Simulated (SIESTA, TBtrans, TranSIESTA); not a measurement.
# Green-function transport: Al(111) with the stacking steps - + -, part 2 of 3

A study of how the conductance of Al(111) with the stacking steps - + - changes with the level of theory. The current runs along the third cell vector; the first and last atoms are layers of the leads.

SIESTA 5.4.2, TranSIESTA 5.4.2 and TBtrans 5.4.2; PBE, numerical atomic orbitals (DZP), PseudoDojo norm-conserving files converted to PSML; other levels are named step by step (the session's first sound run).

So far. Step 2 (One principal layer of the lead): SIESTA lists orbital radii in bohr. The longest on the lead's atoms, 7.97 bohr, is 4.22 Å, so two such orbitals overlap up to 8.43 Å; the nearest atoms of layers two apart are 9.47 Å apart. The projectors of the pseudopotentials let the Hamiltonian reach a little farther than the overlap. Step 3 (The junction at zero bias, case PBE, DZP): The open region is not held to a fixed charge; it ends 0.0012 electron under neutrality, which is small.

### 4. Transmission at zero bias, case PBE, DZP

This step: PBE, numerical atomic orbitals (DZP), PseudoDojo norm-conserving files converted to PSML; open system by non-equilibrium Green functions (TBtrans 5.4.2).

With the Hamiltonian fixed, the transmission follows on an energy grid along the real axis; no further self-consistency is needed.

TBT.fdf

```
TS.Voltage 0 eV
%block TBT.k
  18 0 0 0.0
  0 18 0 0.0
  0 0 1 0.0
%endblock TBT.k
%block TBT.Contour.line
  from -1.02 eV to 1.02 eV
  delta 0.04 eV
  method mid-rule
%endblock TBT.Contour.line
TBT.T.Bulk true
TBT.DOS.Gf true
TBT.T.Eig 0
TBT.Elecs.Eta 0.0001 eV
%include DEV.fdf
```

The run is started by

```
$ OMP_NUM_THREADS=1 mpirun -n 4 tbtrans TBT.fdf > dzp.tbt0.out
```

What it wrote:

```text
[set-up: chosen lines alone; mixer, timer, moment and ruler lines and repeats of a warning are left out throughout]
                           *  WELCOME TO TBtrans  *
reinit: Reading from file TBT.fdf
reinit: System Label: DEV
tbt: Number of transport k-points = 164
tbt: Electronic temperature (reference)             =  300.0000 K
tbt: No applied bias
tbt:           >> Electrodes <<
tbt: >> Left
tbt:   Chemical shift                               =    0.000000 eV
tbt:   Electronic temperature                       =  300.000000 K
tbt:   Electrode self-energy imaginary Eta          =  0.1000E-03 eV
tbt: >> Right
tbt:   Chemical shift                               =    0.000000 eV
tbt:   Electronic temperature                       =  300.000000 K
tbt:   Electrode self-energy imaginary Eta          =  0.1000E-03 eV
ts:              >> TBtrans contour <<
 Left principal cell is extending out with 384 elements:
    Atom 3 connects with atom 1
    Orbital 37 connects with orbital 11
    Hamiltonian value: |H(37,6368)|@R=2 =  0.108E-06 eV
    Overlap          :  S(37,6368)|@R=2 =   0.00
 Right principal cell is extending out with 384 elements:
    Atom 1 connects with atom 3
    Orbital 11 connects with orbital 37
    Hamiltonian value: |H(11,9826)|@R=-2 =  0.108E-06 eV
    Overlap          :  S(11,9826)|@R=-2 =   0.00
Region (10): [A]-device
  [ 4 -- 13 ]
  [ 1 -- 3 ]
  [ 4 -- 7 ]
  [ 14 -- 16 ]
  [ 10 -- 13 ]
Region (3): [TRI] device region
tbt: [memory] sum of electrode and sparse: 11.381 MB
tbt: Estimated file size of DEV.TBT.nc: 6.743 MB
[...]
Currents (ensure entire Fermi function window):
Left -> Right, V [V] / I [A]:  0.00000     V /  0.00000     A
Left -> Right, V [V] / P [W]:  0.00000     V /  0.00000     W
```

The job ended after 47 s (4 MPI ranks of Arm Neoverse N1, shared host; peak memory 0.21 GiB).

Numbers from this step:

```yaml
transmission_at_the_fermi_level: 1.177
open_channels_of_the_lead: 1.299
conductance: 1.185 G₀
conductance_per_area: 1.30e15 S/m²
```

One spin. Transmission against energy, zero at the Fermi level:

energy (eV), transmission and a bar from the least value:
```
   -1.000       1.15 ########
   -0.920       1.15 ########
   -0.880       1.14 #######
   -0.800       1.17 ############
   -0.760       1.20 ################
   -0.720       1.17 ###########
   -0.640       1.13 ######
   -0.600       1.12 ###
   -0.520       1.10 
   -0.440       1.12 ###
   -0.360       1.10 #
   -0.320       1.12 ###
   -0.280       1.15 ########
   -0.240       1.13 #####
   -0.160       1.13 #####
   -0.120       1.18 #############
   -0.040       1.20 ################
    0.000       1.18 #############
    0.040       1.17 ############
    0.120       1.22 ###################
    0.160       1.21 ##################
    0.240       1.22 ####################
    0.320       1.22 ####################
    0.360       1.24 ######################
    0.440       1.25 ########################
    0.520       1.25 #########################
    0.600       1.28 ##############################
    0.640       1.27 ############################
    0.720       1.24 ######################
    0.800       1.22 ####################
    0.880       1.24 ########################
    0.920       1.25 ########################
    1.000       1.26 ##########################
```

At the mean Fermi level; k in fractions of b1, b2. Transmission by k, the first 40 of 164 rows:

```csv
k1,k2,weight,t
-0.4444,4.23e-17,0.006173,0.9957
-0.3889,6.64e-17,0.006173,1.727
-0.3333,4.05e-17,0.006173,0.9599
-0.2778,2.93e-17,0.006173,0.9995
-0.2222,2.11e-17,0.006173,1
-0.1667,2.03e-17,0.006173,1
-0.1111,1.06e-17,0.006173,1
-0.05556,5.28e-18,0.006173,1
0,0,0.003086,1
0.5,-4.75e-17,0.003086,1.687
-0.4444,0.05556,0.006173,1.681
-0.3889,0.05556,0.006173,1.703
-0.3333,0.05556,0.006173,1.812
-0.2778,0.05556,0.006173,0.9984
-0.2222,0.05556,0.006173,0.9999
-0.1667,0.05556,0.006173,1
-0.1111,0.05556,0.006173,1
-0.05556,0.05556,0.006173,1
0,0.05556,0.006173,1
0.05556,0.05556,0.006173,1
0.1111,0.05556,0.006173,1
0.1667,0.05556,0.006173,1
0.2222,0.05556,0.006173,1
0.2778,0.05556,0.006173,0.9999
0.3333,0.05556,0.006173,0.9982
0.3889,0.05556,0.006173,1.812
0.4444,0.05556,0.006173,1.703
0.5,0.05556,0.006173,1.681
-0.4444,0.1111,0.006173,1.717
-0.3889,0.1111,0.006173,0.9514
-0.3333,0.1111,0.006173,1.774
-0.2778,0.1111,0.006173,0.7522
-0.2222,0.1111,0.006173,0.9994
-0.1667,0.1111,0.006173,0.9999
-0.1111,0.1111,0.006173,1
-0.05556,0.1111,0.006173,1
0,0.1111,0.006173,1
0.05556,0.1111,0.006173,1
0.1111,0.1111,0.006173,1
0.1667,0.1111,0.006173,1
```

Mulliken DOS an atom, one spin over height of the atomic layer and energy from the Fermi level.

Values in states/eV, 22 rows by 10 columns, each cell a mean:
```
0.218 0.206 0.190 0.202 0.202 0.190 0.204 0.230 0.249 0.234
0.238 0.230 0.218 0.223 0.223 0.218 0.227 0.251 0.279 0.273
0.195 0.202 0.195 0.204 0.204 0.195 0.199 0.201 0.201 0.193
0.181 0.192 0.196 0.201 0.201 0.196 0.189 0.187 0.187 0.175
0.184 0.191 0.221 0.212 0.212 0.221 0.188 0.193 0.193 0.179
0.174 0.187 0.197 0.199 0.199 0.197 0.184 0.183 0.190 0.180
0.187 0.204 0.220 0.210 0.210 0.220 0.202 0.198 0.200 0.190
0.226 0.283 0.369 0.377 0.377 0.369 0.280 0.243 0.224 0.199
0.206 0.257 0.327 0.348 0.348 0.327 0.254 0.221 0.211 0.190
0.182 0.203 0.196 0.191 0.191 0.196 0.200 0.196 0.196 0.180
0.179 0.192 0.183 0.182 0.182 0.183 0.190 0.195 0.197 0.178
0.177 0.189 0.178 0.186 0.186 0.178 0.186 0.196 0.205 0.186
0.187 0.201 0.197 0.203 0.203 0.197 0.198 0.208 0.219 0.207
0.173 0.188 0.181 0.179 0.179 0.181 0.185 0.192 0.189 0.165
0.175 0.189 0.183 0.180 0.180 0.183 0.186 0.197 0.203 0.168
0.182 0.196 0.188 0.185 0.185 0.188 0.194 0.210 0.244 0.226
0.156 0.180 0.188 0.186 0.185 0.188 0.178 0.173 0.174 0.160
0.162 0.191 0.193 0.189 0.189 0.193 0.189 0.183 0.180 0.158
0.183 0.220 0.242 0.235 0.235 0.242 0.218 0.210 0.208 0.180
0.192 0.250 0.289 0.304 0.304 0.289 0.248 0.221 0.217 0.180
0.145 0.171 0.170 0.170 0.170 0.171 0.170 0.166 0.166 0.144
0.153 0.182 0.198 0.194 0.194 0.198 0.181 0.176 0.166 0.146
```
Columns: height of the atomic layer (Å) from 8.16 to 29.2; rows upwards: energy from the Fermi level (eV) from -1 to 1.

One spin. The open channels of the lead by energy, zero at the Fermi level:

```csv
energy (eV),open channels of the lead
-1.000,1.24
-0.960,1.21
-0.880,1.21
-0.840,1.24
-0.800,1.24
-0.720,1.28
-0.680,1.28
-0.640,1.24
-0.560,1.24
-0.520,1.24
-0.440,1.28
-0.400,1.28
-0.360,1.24
-0.280,1.32
-0.240,1.28
-0.200,1.26
-0.120,1.37
-0.080,1.37
-0.040,1.37
0.000,1.30
0.040,1.30
0.080,1.37
0.120,1.37
0.200,1.43
0.240,1.43
0.280,1.43
0.360,1.45
0.400,1.45
0.440,1.48
0.520,1.48
0.560,1.48
0.640,1.48
0.680,1.48
0.720,1.45
0.800,1.48
0.840,1.52
0.880,1.60
0.960,1.54
1.000,1.54
```

One spin; device region. The density of states, device by energy, zero at the Fermi level; read off at these points:

| energy (eV) | density of states, device (states/eV) |
| --- | --- |
| -1.000 | 1.70 |
| -0.920 | 1.69 |
| -0.880 | 1.56 |
| -0.800 | 1.76 |
| -0.760 | 3.55 |
| -0.720 | 2.40 |
| -0.640 | 1.86 |
| -0.600 | 1.83 |
| -0.520 | 1.74 |
| -0.440 | 2.13 |
| -0.360 | 1.76 |
| -0.320 | 1.82 |
| -0.240 | 1.79 |
| -0.160 | 2.01 |
| -0.120 | 2.08 |
| -0.040 | 1.86 |
| 0.000 | 1.74 |
| 0.040 | 1.71 |
| 0.120 | 1.83 |
| 0.160 | 1.97 |
| 0.240 | 1.86 |
| 0.280 | 5.56 |
| 0.320 | 1.90 |
| 0.360 | 2.45 |
| 0.440 | 1.90 |
| 0.520 | 1.92 |
| 0.600 | 1.82 |
| 0.640 | 2.22 |
| 0.720 | 1.91 |
| 0.800 | 1.92 |
| 0.840 | 2.44 |
| 0.880 | 2.39 |
| 0.920 | 2.30 |
| 1.000 | 2.08 |

The conductance is 1.18 G0. By hand: With G0 = 2e²/h = 77.48 µS, G = 1.18 × 77.48 µS = 91.8 µS, a resistance of 10.9 kΩ a cell. Per area that is a resistance of 7.7e-4 Ω µm², or 0.0841 fΩ m² once the contact resistance of the lead's 1.330 channels (thermal mean) is taken off.

### 5. The junction at zero bias, case basis TZP

This step: PBE, numerical atomic orbitals (TZP), PseudoDojo norm-conserving files converted to PSML; open system by non-equilibrium Green functions (TranSIESTA 5.4.2).

Changed here: basis TZP. A smaller basis is cheaper as a rule and a larger one more complete; the conductance shows what that is worth. The electrode was run again at this level first.

DEV.fdf

```
SystemLabel DEV
NumberOfAtoms 16
NumberOfSpecies 1
%block ChemicalSpeciesLabel
  1 13 Al
%endblock ChemicalSpeciesLabel
LatticeConstant 1.0 Ang
%block LatticeVectors
  2.856711 0.000000 0.000000
  1.428356 2.473985 0.000000
  0.000000 0.000000 37.319921
%endblock LatticeVectors
AtomicCoordinatesFormat Ang
%block AtomicCoordinatesAndAtomicSpecies
  0.000000 0.000000 1.166248 1
  1.428356 0.824662 3.498743 1
  2.856711 1.649323 5.831238 1
  0.000000 0.000000 8.163733 1
  1.428356 0.824662 10.496228 1
  2.856711 1.649323 12.828723 1
  1.428356 0.824662 15.161218 1
  2.856711 1.649323 17.493713 1
  1.428356 0.824662 19.826208 1
  2.856711 1.649323 22.158703 1
  0.000000 0.000000 24.491198 1
  1.428356 0.824662 26.823694 1
  2.856711 1.649323 29.156189 1
  0.000000 0.000000 31.488684 1
  1.428356 0.824662 33.821179 1
  2.856711 1.649323 36.153674 1
%endblock AtomicCoordinatesAndAtomicSpecies
XC.Functional GGA
XC.Authors PBE
PAO.BasisSize TZP
PAO.EnergyShift 0.01 Ry
PAO.SplitNorm 0.15
Mesh.Cutoff 250 Ry
ElectronicTemperature 300 K
Spin non-polarized
MaxSCFIterations 200
SCF.MustConverge true
SCF.DM.Tolerance 0.002
SCF.H.Tolerance 0.03 eV
TS.SCF.DM.Tolerance 0.0001
TS.SCF.H.Tolerance 2.205e-04 Ry
SCF.Mixer.Method Pulay
SCF.Mixer.Weight 0.05
SCF.Mixer.History 10
WriteMullikenPop 1
%block kgrid.MonkhorstPack
  10 0 0 0.0
  0 10 0 0.0
  0 0 2 0.0
%endblock kgrid.MonkhorstPack
%block TS.Elecs
  Left
  Right
%endblock TS.Elecs
%block TS.Elec.Left
  HS ELEC.TSHS
  DM-init bulk
  chemical-potential Left
  semi-inf-direction -A3
  electrode-position 1
  bulk true
  Eta 0.0001 eV
  Out-of-core true
  tbt.Out-of-core false
%endblock TS.Elec.Left
%block TS.Elec.Right
  HS ELEC.TSHS
  DM-init bulk
  chemical-potential Right
  semi-inf-direction +A3
  electrode-position end -1
  bulk true
  Eta 0.0001 eV
  Out-of-core true
  tbt.Out-of-core false
%endblock TS.Elec.Right
%block TS.ChemPots
  Left
  Right
%endblock TS.ChemPots
%block TS.ChemPot.Left
  mu V/2
  contour.eq
    begin
      C-Left
      T-Left
    end
%endblock TS.ChemPot.Left
%block TS.Contour.C-Left
  part circle
  from -30.0 eV + V/2 to -10 kT + V/2
  points 25
  method g-legendre
%endblock TS.Contour.C-Left
%block TS.Contour.T-Left
  part tail
  from prev to inf
  points 10
  method g-fermi
%endblock TS.Contour.T-Left
%block TS.ChemPot.Right
  mu -V/2
  contour.eq
    begin
      C-Right
      T-Right
    end
%endblock TS.ChemPot.Right
%block TS.Contour.C-Right
  part circle
  from -30.0 eV - V/2 to -10 kT - V/2
  points 25
  method g-legendre
%endblock TS.Contour.C-Right
%block TS.Contour.T-Right
  part tail
  from prev to inf
  points 10
  method g-fermi
%endblock TS.Contour.T-Right
TS.Elecs.Neglect.Principal true
TS.Contours.Eq.Pole 2.5 eV
%block TS.Contours.nEq
  neq
%endblock TS.Contours.nEq
%block TS.Contour.nEq.neq
  part line
  from -|V|/2 - 5 kT to |V|/2 + 5 kT
  delta 0.02 eV
  method mid-rule
%endblock TS.Contour.nEq.neq
Diag.ParallelOverK true
SaveElectrostaticPotential true
DM.UseSaveDM true
SolutionMethod transiesta
TS.Voltage 0 eV
TS.SCF.dQ.Converge false
TS.Contours.nEq.Eta 0.005 eV
```

The run is started by

```
$ OMP_NUM_THREADS=1 mpirun -n 4 siesta DEV.fdf > tzp.scf0.out
```

What it wrote:

```text
[...]
initatomlists: Number of atoms, orbitals, and projectors:     16   272   288
siesta: k-grid: Number of k-points = 116
ts: Voltage                                         =    0.0000 Volts
Attempting to read DM, EDM from TSDE file... Failed...
Attempting to read DM from file... Failed...
InitMesh: MESH = 24 x 24 x 360 = 207360
[...]
iscf     Eharris(eV)        E_KS(eV)     FreeEng(eV)     dDmax    Ef(eV) dHmax(eV)
[...]
ts-scf:   61    -1200.156565    -1200.155535    -1200.155535  0.000321 -4.873813  0.002487
[...]
ts-scf:   63    -1200.154531    -1200.154752    -1200.154752  0.000140 -4.873813  0.001399
ts-q:    28.993     7.994     1.004     7.994     1.007 -0.126E-02
ts-scf:   64    -1200.155443    -1200.155096    -1200.155096  0.000086 -4.873813  0.002385
[...]
SCF Convergence by DM+H criterion
max |DM_out - DM_in|         :     0.0000864078
max |H_out - H_in|      (eV) :     0.0023846451
     Q(TS) - Q(dev)          :    -0.0012588596
SCF cycle converged after 64 iterations
Total charge                  [Q]  :     47.99874
Excess charge                [dQ]  : -1.25886E-03
siesta:         Total =   -1007.966617
siesta:         Fermi =      -4.873813
Job completed
```

Wall time 15 min (4 MPI ranks); peak memory 1.3 GiB.

The open region is not held to a fixed charge; it ends 0.0013 electron under neutrality, which is small.

### 6. T(E) at 0 V, case basis TZP

This step: PBE, numerical atomic orbitals (TZP), PseudoDojo norm-conserving files converted to PSML; open system by non-equilibrium Green functions (TBtrans 5.4.2).

TBT.fdf is that of step 4.

The run is started by

```
$ OMP_NUM_THREADS=1 mpirun -n 4 tbtrans TBT.fdf > tzp.tbt0.out
```

What it wrote:

```text
[set-up: chosen lines alone; mixer, timer, moment and ruler lines and repeats of a warning are left out throughout]
                           *  WELCOME TO TBtrans  *
reinit: Reading from file TBT.fdf
reinit: System Label: DEV
tbt: Number of transport k-points = 164
tbt: Electronic temperature (reference)             =  300.0000 K
tbt: No applied bias
tbt:           >> Electrodes <<
tbt: >> Left
tbt:   Chemical shift                               =    0.000000 eV
tbt:   Electronic temperature                       =  300.000000 K
[...]
Overlap          :  S(49,8328)|@R=2 =   0.00
 Right principal cell is extending out with 384 elements:
    Atom 1 connects with atom 3
    Orbital 15 connects with orbital 49
    Hamiltonian value: |H(15,12850)|@R=-2 =  0.108E-06 eV
    Overlap          :  S(15,12850)|@R=-2 =   0.00
Region (10): [A]-device
  [ 4 -- 13 ]
  [ 1 -- 3 ]
  [ 4 -- 7 ]
  [ 14 -- 16 ]
  [ 10 -- 13 ]
Region (3): [TRI] device region
tbt: [memory] sum of electrode and sparse: 16.975 MB
tbt: Estimated file size of DEV.TBT.nc: 8.785 MB
[...]
Currents (ensure entire Fermi function window):
Left -> Right, V [V] / I [A]:  0.00000     V /  0.00000     A
Left -> Right, V [V] / P [W]:  0.00000     V /  0.00000     W
```

Wall time 88 s (4 MPI ranks); peak memory 0.29 GiB.

One spin. Transmission against energy, zero at the Fermi level:

```
energy (eV)  transmission
     -1.000          1.15
     -0.960          1.16
     -0.880          1.14
     -0.840          1.14
     -0.800          1.17
     -0.720          1.17
     -0.680          1.17
     -0.640          1.14
     -0.560          1.11
     -0.520          1.11
     -0.440          1.12
     -0.400          1.11
     -0.360          1.11
     -0.280          1.17
     -0.240          1.14
     -0.200          1.12
     -0.120          1.19
     -0.080          1.20
     -0.040          1.20
      0.000          1.17
      0.040          1.18
      0.080          1.23
      0.120          1.22
      0.160          1.24
      0.200          1.23
      0.240          1.22
      0.280          1.23
      0.360          1.27
      0.400          1.27
      0.440          1.25
      0.520          1.28
      0.560          1.28
      0.640          1.30
      0.680          1.28
      0.720          1.21
      0.760          1.25
      0.800          1.22
      0.840          1.26
      0.880          1.26
      0.960          1.26
      1.000          1.27
```

The conductance is 1.19 G0, within 0.5 % of that of the case PBE, DZP. Per area that is a resistance of 7.7e-4 Ω µm², or 0.0817 fΩ m² once the contact resistance of the lead's 1.330 channels (thermal mean) is taken off.

### 7. The junction at zero bias, case periodic cell

This step: PBE, numerical atomic orbitals (DZP), PseudoDojo norm-conserving files converted to PSML; periodic run of the junction (SIESTA 5.4.2).

Changed here: periodic cell. A periodic run needs no contour and no self-energies in its cycle; at zero bias it agrees with the open one where the leads screen well.

DEV.fdf, as its differences from that of step 5:

```diff
@@ -33,3 +33,3 @@
 XC.Authors PBE
-PAO.BasisSize TZP
+PAO.BasisSize DZP
 PAO.EnergyShift 0.01 Ry
@@ -41,6 +41,4 @@
 SCF.MustConverge true
-SCF.DM.Tolerance 0.002
-SCF.H.Tolerance 0.03 eV
-TS.SCF.DM.Tolerance 0.0001
-TS.SCF.H.Tolerance 2.205e-04 Ry
+SCF.DM.Tolerance 0.0001
+SCF.H.Tolerance 0.001 eV
 SCF.Mixer.Method Pulay
@@ -138,5 +136,3 @@
 DM.UseSaveDM true
-SolutionMethod transiesta
-TS.Voltage 0 eV
-TS.SCF.dQ.Converge false
-TS.Contours.nEq.Eta 0.005 eV
+SolutionMethod diagon
+TS.HS.Save true
```

The run is started by

```
$ OMP_NUM_THREADS=1 mpirun -n 4 siesta DEV.fdf > periodic.scf0.out
```

What it wrote:

```text
[...]
initatomlists: Number of atoms, orbitals, and projectors:     16   208   288
siesta: k-grid: Number of k-points = 116
Attempting to read DM from file... Failed...
InitMesh: MESH = 24 x 24 x 360 = 207360
[...]
iscf     Eharris(eV)        E_KS(eV)     FreeEng(eV)     dDmax    Ef(eV) dHmax(eV)
[...]
scf:   11    -1007.500711    -1007.502432    -1007.521241  0.000118 -4.592256  0.371976
   scf:   12    -1007.504110    -1007.503598    -1007.522405  0.000100 -4.592329  0.104257
   scf:   13    -1007.503699    -1007.503696    -1007.522507  0.000031 -4.592384  0.002966
   scf:   14    -1007.503697    -1007.503696    -1007.522507  0.000008 -4.592390  0.000675
[...]
SCF Convergence by DM+H criterion
max |DM_out - DM_in|         :     0.0000078693
max |H_out - H_in|      (eV) :     0.0006745629
SCF cycle converged after 14 iterations
siesta:         Total =   -1007.503696
siesta:         Fermi =      -4.592390
Job completed
```

Elapsed: 95 s, on 4 MPI ranks; peak memory 1.1 GiB.

Counted from each run's Fermi level, the end layer's on-site energies lie 0.012 eV from those of the bulk electrode, a small step on average.

### 8. Transmission at zero bias, case periodic cell

This step: PBE, numerical atomic orbitals (DZP), PseudoDojo norm-conserving files converted to PSML; Hamiltonian of the periodic cell between leads' self-energies (TBtrans 5.4.2).

TBT.fdf, as its differences from that of step 6:

```diff
@@ -1,2 +1,3 @@
 TS.Voltage 0 eV
+TBT.HS DEV.TSHS
 %block TBT.k
```

The run is started by

```
$ OMP_NUM_THREADS=1 mpirun -n 4 tbtrans TBT.fdf > periodic.tbt0.out
```

What it wrote:

```text
[set-up: chosen lines alone; mixer, timer, moment and ruler lines and repeats of a warning are left out throughout]
                           *  WELCOME TO TBtrans  *
reinit: Reading from file TBT.fdf
reinit: System Label: DEV
tbt: Number of transport k-points = 164
tbt: Electronic temperature (reference)             =  300.0000 K
tbt: No applied bias
tbt:           >> Electrodes <<
tbt: >> Left
tbt:   Chemical shift                               =    0.000000 eV
tbt:   Electronic temperature                       =  300.000000 K
[...]
Overlap          :  S(37,6368)|@R=2 =   0.00
 Right principal cell is extending out with 384 elements:
    Atom 1 connects with atom 3
    Orbital 11 connects with orbital 37
    Hamiltonian value: |H(11,9826)|@R=-2 =  0.108E-06 eV
    Overlap          :  S(11,9826)|@R=-2 =   0.00
Region (10): [A]-device
  [ 4 -- 13 ]
  [ 1 -- 3 ]
  [ 4 -- 7 ]
  [ 14 -- 16 ]
  [ 10 -- 13 ]
Region (3): [TRI] device region
tbt: [memory] sum of electrode and sparse: 11.381 MB
tbt: Estimated file size of DEV.TBT.nc: 6.743 MB
[...]
Currents (ensure entire Fermi function window):
Left -> Right, V [V] / I [A]:  0.00000     V /  0.00000     A
Left -> Right, V [V] / P [W]:  0.00000     V /  0.00000     W
```

The job ended after 47 s (4 MPI ranks; peak memory 0.23 GiB).

One spin. Table of transmission by energy, zero at the Fermi level:

```
energy (eV)  transmission
     -1.000          1.15
     -0.920          1.15
     -0.880          1.14
     -0.800          1.17
     -0.760          1.19
     -0.720          1.18
     -0.640          1.14
     -0.600          1.12
     -0.520          1.10
     -0.440          1.12
     -0.360          1.11
     -0.320          1.12
     -0.280          1.15
     -0.240          1.13
     -0.160          1.13
     -0.120          1.18
     -0.040          1.20
      0.000          1.18
      0.040          1.18
      0.120          1.22
      0.160          1.21
      0.240          1.22
      0.320          1.22
      0.360          1.23
      0.440          1.25
      0.520          1.25
      0.600          1.28
      0.640          1.27
      0.720          1.24
      0.800          1.23
      0.880          1.25
      0.920          1.25
      1.000          1.26
```

The conductance is 1.18 G0, within 0.5 % of that of the case PBE, DZP. Per area that is a resistance of 7.7e-4 Ω µm², or 0.0840 fΩ m² once the contact resistance of the lead's 1.330 channels (thermal mean) is taken off.

(Part 2 of 3 ends here.)

[Logs are printed without paths, hosts, clocks, repeated set-up lines and the standing remarks that a program may print on its own settings, such as how far it seeks lower states.]

[Hosts, paths, dates, database ids (printed as entryN), source tags and the programs' standing remarks are cut or masked in the printed files.]

[The hand estimate by Mott's formula is printed only where it lies within 25 % of the full integral.]
